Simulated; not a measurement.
**λ, α²F and ρ(T) of La3In (Pm-3m)**

The plan: relax La3In (Pm-3m), check its phonons, and, if the lattice is stable, compute its Eliashberg function and ρ(T).

Method: DFT PBEsol, scalar-relativistic, plane waves, PAW.

Report form: the programs' logs are mostly left out.

## 1. Set-up

Symmetry: Pm-3m, No. 221, cubic system. Conventional cell: a = 5.110 Å, b = 5.110 Å, c = 5.110 Å, α = 90.00°, β = 90.00°, γ = 90.00°. La has 8 La at 3.61 Å and 4 In at 3.61 Å nearest. Nearest to In lie 12 La at 3.61 Å. Farther neighbours are not listed.

## 2. Relaxation

Lattice constant and positions set the bands and the force constants, so the cell is relaxed first.

Contents of input.yaml:

```yaml
crystal:
  lattice:
    - [5.11, 0.0, 0.0]
    - [0.0, 5.11, 0.0]
    - [0.0, 0.0, 5.11]
  atoms:
    - { symbol: La, position: [0.0, 0.5, 0.5] }
    - { symbol: La, position: [0.5, 0.0, 0.5] }
    - { symbol: La, position: [0.5, 0.5, 0.0] }
    - { symbol: In, position: [0.0, 0.0, 0.0] }
kpoints:
  mp_grid: { grid: [6, 6, 6] }
hamiltonian:
  xc: pbesol
scf:
  occupations: { method: gaussian, width: 0.1 }
output:
  forces: true
  stress: true
  eigenvalues: true
relax:
  adjacent_minimum: "off"
  f_tol: 0.005
  max_steps: 80
  cell: { stress_tol: 0.05 }
```

Started as:

```
> dft run input.yaml --threads 8 --pin off --max-ram 16384MiB --backend cpu --events-out ev --progress --plain --runs-dir out
```

Wall time 3 s (8 threads of Arm Neoverse V2, shared host); peak memory 0.62 GiB.

Relaxation path:

| step | energy less that of the first step (eV) | largest force component (eV/Å) | pressure (GPa) | volume (Å³) |
| --- | --- | --- | --- | --- |
| 1 | 0.0000 | 0.0000 | -3.23 | 133.43 |
| 2 | -0.1214 | 0.0000 | 0.13 | 121.94 |
| 3 | -0.1215 | 0.0000 | -0.02 | 122.35 |
| 4* | -0.1209 | 0.0000 | -0.02 | 122.35 |

Relaxation steps marked * repeat the geometry before them on a plane-wave basis chosen anew for their cell, so energy and pressure can jump there.

The run keeps the 48 symmetry operations that it works with, so distortions that break them were not tested.

| conventional cell, symmetrised | before | after | change |
| --- | --- | --- | --- |
| a (Å) | 5.110 | 4.964 | -2.8 % |
| b (Å) | 5.110 | 4.964 | -2.8 % |
| c (Å) | 5.110 | 4.964 | -2.8 % |
| volume (Å³/atom) | 33.36 | 30.59 | -8.3 % |

Final coordinates:

```xyz
4
Lattice="4.9644 0.0000 0.0000 0.0000 4.9644 0.0000 0.0000 0.0000 4.9644" Properties=species:S:1:pos:R:3 pbc="T T T"
La    0.0000    2.4822    2.4822
La    2.4822    0.0000    2.4822
La    2.4822    2.4822    0.0000
In    0.0000    0.0000    0.0000
```

This step gave:

```
pressure          : -0.01845 GPa
volume per atom   : 30.59 Å³
metallic on mesh  : yes
gap on the k-mesh : 0 eV
```

The largest force is now zero by symmetry and the largest stress component 0.018 GPa.

## 3. Relaxation

The relaxation is repeated from the new cell as a check.

input.yaml, the sections that differ from step 2:

```yaml
crystal:
  lattice:
    - [4.9643697592, 0.0, 0.0]
    - [0.0, 4.9643697592, 0.0]
    - [0.0, 0.0, 4.9643697592]
  atoms:
    - { symbol: La, position: [0.0, 0.5, 0.5] }
    - { symbol: La, position: [0.5, 0.0, 0.5] }
    - { symbol: La, position: [0.5, 0.5, 0.0] }
    - { symbol: In, position: [0.0, 0.0, 0.0] }
output:
  forces: true
  stress: true
  eigenvalues: true
  write_density: true
  write_potential: true
  elf: true
  volumetric_format: npy
# kpoints, hamiltonian, scf, relax: as in step 2
```

The job ended after 1.6 s (8 threads; peak memory 0.61 GiB).

Little changed from the start: no atom moved by 0.005 Å and no cell edge by 0.1 %.

This step gave:

```yaml
pressure: -0.01844 GPa
```

ELF in the ac plane at fractional y = 0.000, with atoms of La and In within 0.2 Å of it. It is the smooth field of the valence electrons, not physical close to the nuclei.

Ten even steps from '_' (0.00) to '@' (0.82), each cell a mean:
```
__..----++++====++++==--::__
::::----==--::::::====----::
------==--::......::--==----
======::::--++**++::::--====
++++--::==%%@@@@@@##::::==++
++==::::##@@##++%%@@++..::++
++--..--%%@@::__++@@**..::==
++--..::%%@@==::##@@++..::==
++==::::**@@@@@@@@%%--::--++
++++==::::**%%%%##==::--==++
----==--::::::--::::::==----
::----====::....::--==------
__..----++==----==++==--::..
____::--++++++++++++==--::__
```
Columns run along a (5.0 Å), rows up along c (5.0 Å). Atoms in or near the plane, at fractional coordinates: La at (0.50, 0.50), In at (0.00, 0.00).

Valence density in the ac plane at fractional y = 0.000, with atoms of La and In within 0.2 Å of it. It is the smooth field of the valence electrons, not physical close to the nuclei.

Values in e/Å³, 14 rows by 14 columns, each cell a mean:
```
 9  5  1  0  0  0  0  0  0  0  0  1  2  7
 3  2  1  0  0  0  0  0  0  0  0  0  1  2
 1  0  0  0  0  0  0  0  0  0  0  0  0  1
 0  0  0  0  0  0  0  0  0  0  0  0  0  0
 0  0  0  0  0  1  1  1  1  1  0  0  0  0
 0  0  0  0  1  1  2  2  2  1  0  0  0  0
 0  0  0  0  1  2  1  1  2  1  0  0  0  0
 0  0  0  0  1  2  2  1  2  1  0  0  0  0
 0  0  0  0  0  1  2  2  1  1  0  0  0  0
 0  0  0  0  0  0  1  1  1  0  0  0  0  0
 0  0  0  0  0  0  0  0  0  0  0  0  0  0
 2  1  0  0  0  0  0  0  0  0  0  0  1  1
 6  3  1  0  0  0  0  0  0  0  0  0  2  5
11  6  2  0  0  0  0  0  0  0  0  1  3  9
```
Columns run along a (5.0 Å), rows up along c (5.0 Å). Atoms in or near the plane, at fractional coordinates: La at (0.50, 0.50), In at (0.00, 0.00).

Electrostatic potential energy in the ac plane at fractional y = 0.000, with atoms of La and In within 0.2 Å of it. With pseudopotentials it is smooth inside the atoms' cores, unlike the true potential.

Ten even steps from '_' (-33 eV) to '@' (15 eV), each cell a mean:
```
__..==%%@@@@@@@@@@@@@@**::__
::--**@@@@@@@@@@@@@@@@%%++::
**##%%@@@@@@%%%%@@@@@@@@%%**
@@@@@@@@%%%%##**##%%@@@@@@@@
@@@@@@@@##++::..--**%%@@@@@@
@@@@@@%%**..______--##@@@@@@
@@@@@@%%==__--++__..**%%@@@@
@@@@@@%%++__..--__::##%%@@@@
@@@@@@%%##::____..++%%@@@@@@
@@@@@@@@%%##++==**##%%@@@@@@
%%%%@@@@@@%%%%%%%%@@@@@@@@%%
--++##@@@@@@@@@@@@@@@@%%**==
__..++%%@@@@@@@@@@@@@@##--..
____--%%@@@@@@@@@@@@@@**::__
```
Columns run along a (5.0 Å; values clipped at the 3rd and 97th percentile), rows up along c (5.0 Å). Atoms in or near the plane, at fractional coordinates: La at (0.50, 0.50), In at (0.00, 0.00).

The largest force is now zero by symmetry and the largest stress component 0.018 GPa, small enough for phonons.

## 4. Lattice stability: q 2×2×2, k 4×4×4

Couplings are defined for a stable lattice alone, so phonons come first.

input.yaml, the sections that differ from step 3:

```yaml
kpoints:
  mp_grid: { grid: [4, 4, 4] }
scf:
  occupations: { method: methfessel_paxton, width: 0.2 }
output:
  eigenvalues: true
phonons:
  method: dfpt
  qmesh: [2, 2, 2]
  temperatures: { t_max: 1000, t_step: 50 }
  qpath:
    path:
      - [[0.0, 0.0, 0.0], [0.0, 0.5, 0.0], [0.5, 0.5, 0.0], [0.0, 0.0, 0.0], [0.5, 0.5, 0.5], [0.0, 0.5, 0.0]]
      - [[0.5, 0.5, 0.5], [0.5, 0.5, 0.0]]
    npoints: 10
# crystal, hamiltonian: as in step 3
# relax: removed
```

The job ended after 35 s (8 threads; peak memory 0.91 GiB).

This step gave:

```yaml
share_of_imaginary_modes_in_the_plain_interpolation_between_solved_wavevectors: 0.1232
highest_frequency_solved_or_plainly_interpolated: 107.1 cm⁻¹
```

Solved on the 2×2×2 mesh alone; all other wavevectors are interpolated. Phonon branches along the path, in cm⁻¹:

| point | branch 1 | branch 2 | branch 3 | branch 4 | branch 9 | branch 10 | branch 11 | branch 12 |
| --- | --- | --- | --- | --- | --- | --- | --- | --- |
| Γ | 0 | 0 | 0 | 21 | 84 | 107 | 107 | 107 |
| halfway | 20 | 20 | 21 | 37 | 74 | 98 | 98 | 102 |
| X | -57 | 28 | 28 | 45 | 88 | 92 | 96 | 96 |
| halfway | -51 | -18 | 39 | 42 | 74 | 96 | 97 | 100 |
| M | -48 | -32 | 47 | 47 | 73 | 94 | 101 | 101 |
| halfway | -12 | 19 | 39 | 42 | 75 | 93 | 97 | 102 |
| Γ | 0 | 0 | 0 | 21 | 84 | 107 | 107 | 107 |
| halfway | -25 | -25 | 45 | 52 | 79 | 89 | 99 | 99 |
| R | -57 | -57 | 42 | 42 | 94 | 94 | 94 | 102 |
| halfway | -50 | -38 | 47 | 54 | 76 | 93 | 97 | 97 |
| X | -57 | 28 | 28 | 45 | 88 | 92 | 96 | 96 |
| jump to R | -57 | -57 | 42 | 42 | 94 | 94 | 94 | 102 |
| halfway | -52 | -48 | 47 | 47 | 82 | 90 | 97 | 97 |
| M | -48 | -32 | 47 | 47 | 73 | 94 | 101 | 101 |

Lowest modes at the softest wavevector of the mesh. Modes at q = (0.000, 0.500, 0.000), with each element's share of the kinetic energy (negative means imaginary):

| mode | frequency (cm⁻¹) | La % | In % |
| --- | --- | --- | --- |
| 1 | -57.4 | 95 | 5 |
| 2 | 28.5 | 100 | 0 |
| 3 | 28.5 | 100 | 0 |
| 4 | 45.2 | 77 | 23 |
| 5 | 45.2 | 77 | 23 |
| 6 | 47.7 | 100 | 0 |

Displacements in mode 1 (-57.4 cm⁻¹), the largest set to 1, in the home cell:
```
La1  0.00  0.00  0.00
La2  0.00  1.00  0.00
La3  0.00  0.00  0.00
In4  0.00 -0.26  0.00
```

Displacements in mode 2 (28.5 cm⁻¹), the largest set to 1, in the home cell:
```
La1  0.06  0.00 -0.14
La2  0.00  0.00  0.00
La3 -0.01  0.00  1.00
In4  0.00  0.00  0.00
```

Among the solved wavevectors the lowest mode, translations apart, is -57.4 cm⁻¹, imaginary.

## 5. Lattice stability: q 2×2×2, k 4×4×4 (run 2)

The next rung's rule gives the same meshes for this cell, so the phonon run is repeated as it was and tests nothing new.

input.yaml is that of step 4.

It took 35 s on 8 threads; peak memory 0.91 GiB.

Solved on the 2×2×2 mesh alone; all other wavevectors are interpolated. Phonon branches along the path, in cm⁻¹:

(Unchanged from step 4.)

Lowest modes at the softest wavevector of the mesh. The modes at q = (0.000, 0.500, 0.000) (shares of kinetic energy by element, %) (negative means imaginary):

| mode | frequency (cm⁻¹) | La % | In % |
| --- | --- | --- | --- |
| 1 | -57.4 | 95 | 5 |
| 2 | 28.5 | 100 | 0 |
| 3 | 28.5 | 100 | 0 |
| 4 | 45.2 | 77 | 23 |
| 5 | 45.2 | 77 | 23 |
| 6 | 47.7 | 100 | 0 |

Among the solved wavevectors the lowest mode, translations apart, is -57.4 cm⁻¹, imaginary.

(Part 1 of 2 ends here.)

[Logs are printed without paths, hosts, clocks, repeated set-up lines and the standing remarks that a program may print on its own settings, such as how far it seeks lower states.]

[Hosts, paths, dates, database ids (printed as entryN), source tags and the programs' standing remarks are cut or masked in the printed files.]
